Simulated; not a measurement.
### Structural relaxation of random alloy of the hcp Ru-Mo line, x = 0.1875 (64 atoms)

The cell holds 64 atoms: 52 Ru and 12 Mo. Its edges and angles: a = 10.996 Å, b = 10.987 Å, c = 8.658 Å, α = 90.0°, β = 90.1°, γ = 120.0°. It derives from Ru (hcp Ru-Mo) and Mo, repeated 4×4×2. hcp Ru-Mo: 64 atoms, 12 of 64 Ru sites given to Mo at random, cell and internal coordinates interpolated linearly between the end members (Vegard's rule), displaced by a Gaussian of 0.02 Å. Lattice constants are starting values near those of PBE; then relaxed.

| Item | Value |
| --- | --- |
| method | Kohn-Sham DFT, PBE, PAW (set soft_2), plane waves (and 2 further levels or steps) |
| program | unnamed code |
| settings of one run | cutoff 420 eV, 2×2×2 k-mesh, Fermi-Dirac occupations, smearing width 0.1 eV, threads 6, repeats 1×1×1, PAW set soft 2 |
| cost | 6 runs, 46 s in all on 1 × NVIDIA H100 80GB HBM3 with 6 threads of AMD EPYC 7R13 (Zen 3), shared host (the runs of this entry) |
| notes | 193 levels are partly filled, by over 2 % (on the run’s k-points), as in a metal. The host structure and its lattice constant were typed by rule, without a check against the phase diagram. |
| energy change in the relaxation | -15.48 meV/atom |
| r.m.s. displacement | 0.047 Å |
| largest displacement | 0.084 Å |
| free energy per atom | -5705.7041 eV/atom |
| density | 11.74 g/cm³ |
| pressure | 0.008788 GPa |
| r.m.s. force component | 0.00462 eV/Å |
| wall time of the 6 DFT runs | 46 s |

Relaxation lowers the energy by 15.5 meV/atom and moves atoms by 0.047 Å r.m.s.; the r.m.s. force component goes from 0.35 to 0.0046 eV/Å. Displacements are taken in the final cell, so they leave out its strain. By the final cutoffs no bond was broken or made. The cell grew by 1.1 % in volume.

[Hosts, paths, dates, database ids (printed as entryN), source tags and the programs' standing remarks are cut or masked in the printed files.]
